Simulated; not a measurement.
# Pulling apart: CO along the axis, between Pt atomic chains, part 3 of 4

When does the contact break, and what does it conduct before?

DFT PBE, plane waves, PAW; relaxation of a junction, electrodes held but for their tips (the session's first sound run).

So far, transmission at the energy nearest the Fermi level, one spin: step 3 (transmission between the leads, displacement 0 Å) 0.556; step 5 (displacement 0.3 Å) 0.293; step 7 (displacement 0.6 Å) 0.120.

### 8. Relaxing the junction, displacement 0.9 Å

This step: DFT PBE, plane waves, PAW; relaxation of a junction, electrodes held but for their tips.

The electrodes are moved to a displacement of 0.9 Å, starting from the last relaxed geometry, with the added length put in thirds behind each tip atom and into one gap between the tips; the free atoms then relax.

The cell differs from the one that the last finished run ended in (c 31.966 → 32.266 Å).

The input, input.yaml:

```yaml
crystal:
  lattice:
    - [7.0, 0.0, 0.0]
    - [0.0, 7.0, 0.0]
    - [0.0, 0.0, 32.2658]
  atoms:
    - { symbol: Pt, position: [0.5, 0.5, 0.0], spin: 0.6 }
    - { symbol: Pt, position: [0.5, 0.5, 0.073762311], spin: 0.6 }
    - { symbol: Pt, position: [0.5, 0.5, 0.147524624], spin: 0.6 }
    - { symbol: Pt, position: [0.5, 0.5, 0.221286935], spin: 0.6 }
    - { symbol: Pt, position: [0.5, 0.5, 0.295207977], spin: 0.6 }
    - { symbol: Pt, position: [0.5, 0.5, 0.376097438], spin: 0.6 }
    - { symbol: C, position: [0.5, 0.5, 0.432643391], spin: 0.4 }
    - { symbol: O, position: [0.5, 0.5, 0.471893985], spin: 0.4 }
    - { symbol: Pt, position: [0.5, 0.5, 0.557118227], spin: 0.6 }
    - { symbol: Pt, position: [0.5, 0.5, 0.632607453], spin: 0.6 }
    - { symbol: Pt, position: [0.5, 0.5, 0.704950753], spin: 0.6 }
    - { symbol: Pt, position: [0.5, 0.5, 0.778713065], spin: 0.6 }
    - { symbol: Pt, position: [0.5, 0.5, 0.852475376], spin: 0.6 }
    - { symbol: Pt, position: [0.5, 0.5, 0.926237689], spin: 0.6 }
magnetization:
  spin_polarized: true
kpoints:
  mp_grid: { grid: [1, 1, 1] }
scf:
  occupations: { method: fermi_dirac, width: 0.1 }
hamiltonian:
  xc: pbe
relax:
  constraints: [{ sites: [0, 1, 2, 3, 10, 11, 12, 13] }]
  f_tol: 0.07
  max_steps: 30
basis:
  ecutwfc: "340 eV"
```

Launch:

```sh
dft run input.yaml --threads 8 --pin off --max-ram 16384MiB --backend cpu --events-out ev --progress --plain --runs-dir out
```

Numbers of over 12 decimals in the logs are rounded to 6 here.

The program printed:

```text
[...]
Crystal: 14 atoms, lattice volume = 1581.024 Å³
Basis set: ecut = 340 eV, 22589 PW (Γ), exchange–correlation on 90×90×400 points (8 copies of the dense FFT grid, shifted against one another)
Bands: 141, of which v1, the nominal top of the filled ones, is band 113 counted from 1 (112 counted from 0)
Symmetry: 8 space group operations
[...]
- { symbol: Pt, position: [0.5, 0.5, 0.372229] }
    - { symbol: C, position: [0.5, 0.5, 0.428942] }
    - { symbol: O, position: [0.5, 0.5, 0.464950] }
    - { symbol: Pt, position: [0.5, 0.5, 0.560539] }
    - { symbol: Pt, position: [0.5, 0.5, 0.632812] }
    - { symbol: Pt, position: [0.5, 0.5, 0.704951] }
    - { symbol: Pt, position: [0.5, 0.5, 0.778713] }
    - { symbol: Pt, position: [0.5, 0.5, 0.852475] }
    - { symbol: Pt, position: [0.5, 0.5, 0.926238] }
[key lines of the parts left out:]
SCF converged after 11 iterations
Magnetization: -0.0002 μB (112.9999 up, 113.0001 down)
Free energy (F): -151061.821423 eV
Fermi energy:    -2.657012 eV
```

The job ended after 19 s (8 threads of Arm Neoverse V2, shared host; peak memory 1.4 GiB; 2.3 min of CPU time).

Step by step:

```csv
step,energy less that of the first step (eV),largest force component (eV/Å)
1,0.0000,6.3605
2,-0.4100,2.7886
3,-0.4727,1.3202
4,-0.4835,0.2223
5,-0.4842,0.0273
```

The run keeps the 8 symmetry operations that it works with, so distortions that break them were not tested.

The atoms that moved most (Å):

```csv
atom,dx,dy,dz,length
O8,0.000,0.000,-0.224,0.224
Pt6,0.000,0.000,-0.125,0.125
C7,0.000,0.000,-0.119,0.119
Pt9,0.000,0.000,0.110,0.110
Pt5,0.000,0.000,-0.009,0.009
Pt10,0.000,0.000,0.007,0.007
```

Final coordinates:

```cif
data_structure
_symmetry_space_group_name_H-M 'P 1'
_symmetry_Int_Tables_number 1
_cell_length_a 7.0000
_cell_length_b 7.0000
_cell_length_c 32.2658
_cell_angle_alpha 90.000
_cell_angle_beta 90.000
_cell_angle_gamma 90.000
_cell_volume 1581.02
loop_
_atom_site_label
_atom_site_type_symbol
_atom_site_fract_x
_atom_site_fract_y
_atom_site_fract_z
_atom_site_occupancy
Pt1 Pt 0.50000 0.50000 0.00000 1
Pt2 Pt 0.50000 0.50000 0.07376 1
Pt3 Pt 0.50000 0.50000 0.14752 1
Pt4 Pt 0.50000 0.50000 0.22129 1
Pt5 Pt 0.50000 0.50000 0.29493 1
Pt6 Pt 0.50000 0.50000 0.37223 1
C7 C 0.50000 0.50000 0.42894 1
O8 O 0.50000 0.50000 0.46495 1
Pt9 Pt 0.50000 0.50000 0.56054 1
Pt10 Pt 0.50000 0.50000 0.63281 1
Pt11 Pt 0.50000 0.50000 0.70495 1
Pt12 Pt 0.50000 0.50000 0.77871 1
Pt13 Pt 0.50000 0.50000 0.85248 1
Pt14 Pt 0.50000 0.50000 0.92624 1
```

The largest force component on a free atom ends at 0.027 eV/Å, under the limit of 0.07. The apex atoms end 6.08 Å apart, and their nearest bridge atoms lie at 1.83 Å (Pt–C) and 3.08 Å (Pt–O).

### 9. Transmission, displacement 0.9 Å

This step: DFT PBE, plane waves, PAW; transmission of a junction between electrodes.

The transmission is computed for this geometry in the same way.

The input, input.yaml:

```yaml
crystal:
  lattice:
    - [7.0, 0.0, 0.0]
    - [0.0, 7.0, 0.0]
    - [0.0, 0.0, 32.2658]
  atoms:
    - { symbol: Pt, position: [0.5, 0.5, 0.0] }
    - { symbol: Pt, position: [0.5, 0.5, 0.073762311] }
    - { symbol: Pt, position: [0.5, 0.5, 0.147524624] }
    - { symbol: Pt, position: [0.5, 0.5, 0.221286935] }
    - { symbol: Pt, position: [0.5, 0.5, 0.2949286302] }
    - { symbol: Pt, position: [0.5, 0.5, 0.3722292821] }
    - { symbol: C, position: [0.5, 0.5, 0.4289424276] }
    - { symbol: O, position: [0.5, 0.5, 0.4649499276] }
    - { symbol: Pt, position: [0.5, 0.5, 0.5605389271] }
    - { symbol: Pt, position: [0.5, 0.5, 0.6328122904] }
    - { symbol: Pt, position: [0.5, 0.5, 0.704950753] }
    - { symbol: Pt, position: [0.5, 0.5, 0.778713065] }
    - { symbol: Pt, position: [0.5, 0.5, 0.852475376] }
    - { symbol: Pt, position: [0.5, 0.5, 0.926237689] }
kpoints:
  mp_grid: { grid: [1, 1, 3] }
scf:
  occupations: { method: fermi_dirac, width: 0.05 }
hamiltonian:
  xc: pbe
output:
  transmission:
    leads: [[13, 0]]
    e_range: [-0.5, 0.5]
    de: 0.05
    kmesh: [1, 1]
    reduced_basis: true
  write_potential: true
  write_density: true
  volumetric_format: npy
basis:
  ecutwfc: "340 eV"
```

The program printed:

```text
[...]
Crystal: 14 atoms, lattice volume = 1581.024 Å³
Basis set: ecut = 340 eV, 22589 PW (Γ)
Bands: 136, of which v1, the nominal top of the filled ones, is band 113 counted from 1 (112 counted from 0)
Symmetry: 8 space group operations
[...]
k-points: 2 of 3 (time reversal used)
[...]
k-point 1: bands = [... 109 lower, -3.0169, -2.7919, -2.7540, -2.7540, -2.6730, -2.5248, -2.3767, -2.3232, ... 19 higher]
--- Transmission ---
  basis      : 349 plane waves across, 37 finite elements along
  points     : 1, standing for a mesh of 1 x 1
[...]
channels       : 4.000000e0 a spin
[...]
junction   : crystal 0 to crystal 0, 0.49 to 30.38 Å
    transmission   : 5.004576e-2 a spin
[...]
[key lines of the parts left out:]
SCF converged after 14 iterations
Free energy (F): -151061.513122 eV
Fermi energy:    -2.683517 eV
```

Wall time 11 s (8 threads); peak memory 1.6 GiB; 67 s of CPU time.

Table of transmission, one spin by energy, zero at the Fermi level:

```csv
energy (eV),"transmission, one spin"
-0.500,0.0395
-0.450,0.0398
-0.400,0.0402
-0.350,0.0408
-0.300,0.0417
-0.250,0.0427
-0.200,0.0439
-0.150,0.0453
-0.100,0.0468
-0.050,0.0484
0.000,0.0500
0.050,0.0518
0.100,0.0535
0.150,0.0550
0.200,0.0554
0.250,0.0527
0.300,0.0474
0.350,0.0414
0.400,0.0349
0.450,0.0310
0.500,0.0276
```

The transmission at the computed energy nearest the Fermi level is 0.0500, with 4 channels a spin open in the lead. The lead's Hamiltonian steps by 65.3 meV, which the program calls too much for a lead.

For the transmission at the energy nearest the Fermi level, one spin, step 3 gave 0.556; this run, with displacement 0.9 Å, gives 0.0500 (-91 %).

### 10. Relaxation of the scattering region, displacement 1.2 Å

This step: DFT PBE, plane waves, PAW; relaxation of a junction, electrodes held but for their tips.

The electrodes are moved to a displacement of 1.2 Å, starting from the last relaxed geometry, with the added length put in thirds behind each tip atom and into one gap between the tips; the free atoms then relax.

The cell differs from the one that the last finished run ended in (c 32.266 → 32.566 Å).

The input, input.yaml:

```yaml
crystal:
  lattice:
    - [7.0, 0.0, 0.0]
    - [0.0, 7.0, 0.0]
    - [0.0, 0.0, 32.5658]
  atoms:
    - { symbol: Pt, position: [0.5, 0.5, 0.0], spin: 0.6 }
    - { symbol: Pt, position: [0.5, 0.5, 0.073082804], spin: 0.6 }
    - { symbol: Pt, position: [0.5, 0.5, 0.14616561], spin: 0.6 }
    - { symbol: Pt, position: [0.5, 0.5, 0.219248414], spin: 0.6 }
    - { symbol: Pt, position: [0.5, 0.5, 0.292211713], spin: 0.6 }
    - { symbol: Pt, position: [0.5, 0.5, 0.371870968], spin: 0.6 }
    - { symbol: C, position: [0.5, 0.5, 0.428061665], spin: 0.4 }
    - { symbol: O, position: [0.5, 0.5, 0.466808166], spin: 0.4 }
    - { symbol: Pt, position: [0.5, 0.5, 0.561516588], spin: 0.6 }
    - { symbol: Pt, position: [0.5, 0.5, 0.636194867], spin: 0.6 }
    - { symbol: Pt, position: [0.5, 0.5, 0.707668782], spin: 0.6 }
    - { symbol: Pt, position: [0.5, 0.5, 0.780751586], spin: 0.6 }
    - { symbol: Pt, position: [0.5, 0.5, 0.85383439], spin: 0.6 }
    - { symbol: Pt, position: [0.5, 0.5, 0.926917196], spin: 0.6 }
magnetization:
  spin_polarized: true
kpoints:
  mp_grid: { grid: [1, 1, 1] }
scf:
  occupations: { method: fermi_dirac, width: 0.1 }
hamiltonian:
  xc: pbe
relax:
  constraints: [{ sites: [0, 1, 2, 3, 10, 11, 12, 13] }]
  f_tol: 0.07
  max_steps: 30
basis:
  ecutwfc: "340 eV"
```

The program printed:

```text
[...]
Crystal: 14 atoms, lattice volume = 1595.724 Å³
Basis set: ecut = 340 eV, 22773 PW (Γ), exchange–correlation on 90×90×400 points (8 copies of the dense FFT grid, shifted against one another)
Bands: 141, of which v1, the nominal top of the filled ones, is band 113 counted from 1 (112 counted from 0)
Symmetry: 8 space group operations
[...]
- { symbol: C, position: [0.500000, 0.500000, 0.424954] }
    - { symbol: O, position: [0.500000, 0.500000, 0.460541] }
    - { symbol: Pt, position: [0.500000, 0.500000, 0.564660] }
    - { symbol: Pt, position: [0.500000, 0.500000, 0.636259] }
    - { symbol: Pt, position: [0.500000, 0.500000, 0.707669] }
    - { symbol: Pt, position: [0.500000, 0.500000, 0.780752] }
    - { symbol: Pt, position: [0.500000, 0.500000, 0.85383439] }
    - { symbol: Pt, position: [0.500000, 0.500000, 0.926917196] }
[key lines of the parts left out:]
SCF converged after 26 iterations
Magnetization: 0.0000 μB (113.0000 up, 113.0000 down)
Free energy (F): -151061.787740 eV
Fermi energy:    -2.688346 eV
```

Run time: 29 s. Hardware: 8 threads; peak memory 1.4 GiB; 3.5 min of CPU time.

The largest force component on a free atom ends at 0.048 eV/Å, under the limit of 0.07. The apex atoms end 6.38 Å apart, and their nearest bridge atoms lie at 1.83 Å (Pt–C) and 3.39 Å (Pt–O).

### 11. The open system, displacement 1.2 Å

This step: DFT PBE, plane waves, PAW; transmission of a junction between electrodes.

The transmission is computed for this geometry in the same way.

The input, input.yaml:

```yaml
crystal:
  lattice:
    - [7.0, 0.0, 0.0]
    - [0.0, 7.0, 0.0]
    - [0.0, 0.0, 32.5658]
  atoms:
    - { symbol: Pt, position: [0.5, 0.5, 0.0] }
    - { symbol: Pt, position: [0.5, 0.5, 0.073082804] }
    - { symbol: Pt, position: [0.5, 0.5, 0.14616561] }
    - { symbol: Pt, position: [0.5, 0.5, 0.219248414] }
    - { symbol: Pt, position: [0.5, 0.5, 0.2921633723] }
    - { symbol: Pt, position: [0.5, 0.5, 0.3686544633] }
    - { symbol: C, position: [0.5, 0.5, 0.4249543878] }
    - { symbol: O, position: [0.5, 0.5, 0.460541475] }
    - { symbol: Pt, position: [0.5, 0.5, 0.5646597642] }
    - { symbol: Pt, position: [0.5, 0.5, 0.6362590115] }
    - { symbol: Pt, position: [0.5, 0.5, 0.707668782] }
    - { symbol: Pt, position: [0.5, 0.5, 0.780751586] }
    - { symbol: Pt, position: [0.5, 0.5, 0.85383439] }
    - { symbol: Pt, position: [0.5, 0.5, 0.926917196] }
kpoints:
  mp_grid: { grid: [1, 1, 3] }
scf:
  occupations: { method: fermi_dirac, width: 0.05 }
hamiltonian:
  xc: pbe
output:
  transmission:
    leads: [[13, 0]]
    e_range: [-0.5, 0.5]
    de: 0.05
    kmesh: [1, 1]
    reduced_basis: true
  write_potential: true
  write_density: true
  volumetric_format: npy
basis:
  ecutwfc: "340 eV"
```

The program printed:

```text
[...]
Crystal: 14 atoms, lattice volume = 1595.724 Å³
Basis set: ecut = 340 eV, 22773 PW (Γ)
Bands: 136, of which v1, the nominal top of the filled ones, is band 113 counted from 1 (112 counted from 0)
Symmetry: 8 space group operations
[...]
k-points: 2 of 3 (time reversal used)
[...]
k-point 1: bands = [... 109 lower, -3.0451, -2.8256, -2.7860, -2.7860, -2.7025, -2.5546, -2.4065, -2.3496, ... 19 higher]
--- Transmission ---
  basis      : 349 plane waves across, 37 finite elements along
  points     : 1, standing for a mesh of 1 x 1
[...]
channels       : 4.000000e0 a spin
[...]
junction   : crystal 0 to crystal 0, 0.49 to 30.68 Å
    transmission   : 2.290460e-2 a spin
[...]
[key lines of the parts left out:]
SCF converged after 14 iterations
Free energy (F): -151061.483301 eV
Fermi energy:    -2.714076 eV
```

It took 10 s on 8 threads; peak memory 1.7 GiB.

The transmission at the computed energy nearest the Fermi level is 0.0229, with 4 channels a spin open in the lead. The lead's Hamiltonian steps by 67.2 meV, which the program calls too much for a lead.

Between step 3 and this run (displacement 1.2 Å) the value for the transmission at the energy nearest the Fermi level, one spin moves from 0.556 to 0.0229 (-96 %).

### 12. Relaxation of the scattering region, displacement 1.6 Å

This step: DFT PBE, plane waves, PAW; relaxation of a junction, electrodes held but for their tips.

The electrodes are moved to a displacement of 1.6 Å, starting from the last relaxed geometry, with the added length put in thirds behind each tip atom and into one gap between the tips; the free atoms then relax.

The cell differs from the one that the last finished run ended in (c 32.566 → 32.966 Å).

The input, input.yaml:

```yaml
crystal:
  lattice:
    - [7.0, 0.0, 0.0]
    - [0.0, 7.0, 0.0]
    - [0.0, 0.0, 32.9658]
  atoms:
    - { symbol: Pt, position: [0.5, 0.5, 0.0], spin: 0.6 }
    - { symbol: Pt, position: [0.5, 0.5, 0.072196033], spin: 0.6 }
    - { symbol: Pt, position: [0.5, 0.5, 0.144392068], spin: 0.6 }
    - { symbol: Pt, position: [0.5, 0.5, 0.2165881], spin: 0.6 }
    - { symbol: Pt, position: [0.5, 0.5, 0.288618324], spin: 0.6 }
    - { symbol: Pt, position: [0.5, 0.5, 0.368225884], spin: 0.6 }
    - { symbol: C, position: [0.5, 0.5, 0.423842677], spin: 0.4 }
    - { symbol: O, position: [0.5, 0.5, 0.463042554], spin: 0.4 }
    - { symbol: Pt, position: [0.5, 0.5, 0.565897494], spin: 0.6 }
    - { symbol: Pt, position: [0.5, 0.5, 0.640672567], spin: 0.6 }
    - { symbol: Pt, position: [0.5, 0.5, 0.711215867], spin: 0.6 }
    - { symbol: Pt, position: [0.5, 0.5, 0.7834119], spin: 0.6 }
    - { symbol: Pt, position: [0.5, 0.5, 0.855607932], spin: 0.6 }
    - { symbol: Pt, position: [0.5, 0.5, 0.927803967], spin: 0.6 }
magnetization:
  spin_polarized: true
kpoints:
  mp_grid: { grid: [1, 1, 1] }
scf:
  occupations: { method: fermi_dirac, width: 0.1 }
hamiltonian:
  xc: pbe
relax:
  constraints: [{ sites: [0, 1, 2, 3, 10, 11, 12, 13] }]
  f_tol: 0.07
  max_steps: 30
basis:
  ecutwfc: "340 eV"
```

The program printed:

```text
[...]
Crystal: 14 atoms, lattice volume = 1615.324 Å³
Basis set: ecut = 340 eV, 23039 PW (Γ), exchange–correlation on 90×90×400 points (8 copies of the dense FFT grid, shifted against one another)
Bands: 141, of which v1, the nominal top of the filled ones, is band 113 counted from 1 (112 counted from 0)
Symmetry: 8 space group operations
[...]
F+E_penalty+E_count = -151061.76094508 eV   max|allowed force component| = 6.763e-2 eV/Å
  atoms:
[...]
- { symbol: C, position: [0.5, 0.5, 0.419330] }
    - { symbol: O, position: [0.5, 0.5, 0.454449] }
[...]
- { symbol: Pt, position: [0.5, 0.5, 0.711215867] }
    - { symbol: Pt, position: [0.5, 0.5, 0.7834119] }
    - { symbol: Pt, position: [0.5, 0.5, 0.855607932] }
    - { symbol: Pt, position: [0.5, 0.5, 0.927803967] }
[key lines of the parts left out:]
SCF converged after 23 iterations
Magnetization: 0.0001 μB (113.0001 up, 112.9999 down)
Free energy (F): -151061.760945 eV
Fermi energy:    -2.726520 eV
```

The job ended after 2.1 min (8 threads; peak memory 1.5 GiB).

The largest force component on a free atom ends at 0.068 eV/Å, under the limit of 0.07. The apex atoms end 6.81 Å apart, and their nearest bridge atoms lie at 1.84 Å (Pt–C) and 3.81 Å (Pt–O).

### 13. Transmission between the leads, displacement 1.6 Å

This step: DFT PBE, plane waves, PAW; transmission of a junction between electrodes.

The transmission is computed for this geometry in the same way.

The input, input.yaml:

```yaml
crystal:
  lattice:
    - [7.0, 0.0, 0.0]
    - [0.0, 7.0, 0.0]
    - [0.0, 0.0, 32.9658]
  atoms:
    - { symbol: Pt, position: [0.5, 0.5, 0.0] }
    - { symbol: Pt, position: [0.5, 0.5, 0.072196033] }
    - { symbol: Pt, position: [0.5, 0.5, 0.144392068] }
    - { symbol: Pt, position: [0.5, 0.5, 0.2165881] }
    - { symbol: Pt, position: [0.5, 0.5, 0.2884804368] }
    - { symbol: Pt, position: [0.5, 0.5, 0.3636575192] }
    - { symbol: C, position: [0.5, 0.5, 0.4193302309] }
    - { symbol: O, position: [0.5, 0.5, 0.4544492255] }
    - { symbol: Pt, position: [0.5, 0.5, 0.5701065135] }
    - { symbol: Pt, position: [0.5, 0.5, 0.6407633343] }
    - { symbol: Pt, position: [0.5, 0.5, 0.711215867] }
    - { symbol: Pt, position: [0.5, 0.5, 0.7834119] }
    - { symbol: Pt, position: [0.5, 0.5, 0.855607932] }
    - { symbol: Pt, position: [0.5, 0.5, 0.927803967] }
kpoints:
  mp_grid: { grid: [1, 1, 3] }
scf:
  occupations: { method: fermi_dirac, width: 0.05 }
hamiltonian:
  xc: pbe
output:
  transmission:
    leads: [[13, 0]]
    e_range: [-0.5, 0.5]
    de: 0.05
    kmesh: [1, 1]
    reduced_basis: true
  write_potential: true
  write_density: true
  volumetric_format: npy
basis:
  ecutwfc: "340 eV"
```

The program printed:

```text
[...]
Crystal: 14 atoms, lattice volume = 1615.324 Å³
Basis set: ecut = 340 eV, 23039 PW (Γ)
Bands: 136, of which v1, the nominal top of the filled ones, is band 113 counted from 1 (112 counted from 0)
Symmetry: 8 space group operations
[...]
k-points: 2 of 3 (time reversal used)
[...]
k-point 1: bands = [... 109 lower, -3.0859, -2.8641, -2.8236, -2.8236, -2.7385, -2.5901, -2.4426, -2.3830, ... 19 higher]
--- Transmission ---
  basis      : 349 plane waves across, 37 finite elements along
  points     : 1, standing for a mesh of 1 x 1
[...]
channels       : 4.000000e0 a spin
[...]
junction   : crystal 0 to crystal 0, -0.49 to 30.09 Å
    transmission   : 7.767486e-3 a spin
[...]
[key lines of the parts left out:]
SCF converged after 14 iterations
Free energy (F): -151061.462148 eV
Fermi energy:    -2.750877 eV
```

Wall time 11 s (8 threads); peak memory 1.7 GiB; 73 s of CPU time.

The transmission, one spin by energy, zero at the Fermi level:

```csv
energy (eV),"transmission, one spin"
-0.500,0.00580
-0.450,0.00596
-0.400,0.00615
-0.350,0.00637
-0.300,0.00663
-0.250,0.00689
-0.200,0.00713
-0.150,0.00733
-0.100,0.00748
-0.050,0.00761
0.000,0.00777
0.050,0.00807
0.100,0.00863
0.150,0.00946
0.200,0.00991
0.250,0.00913
0.300,0.00778
0.350,0.00668
0.400,0.00587
0.450,0.00517
0.500,0.00467
```

The transmission at the computed energy nearest the Fermi level is 0.00777, with 4 channels a spin open in the lead. The lead's Hamiltonian steps by 68.1 meV, which the program calls too much for a lead.

For the transmission at the energy nearest the Fermi level, one spin, step 3 gave 0.556; this run, with displacement 1.6 Å, gives 0.00777 (-99 %).

(Continued in part 4 of 4.)

[Logs are printed without paths, hosts, clocks, repeated set-up lines and the standing remarks that a program may print on its own settings, such as how far it seeks lower states.]

[Hosts, paths, dates, database ids (printed as entryN), source tags and the programs' standing remarks are cut or masked in the printed files.]
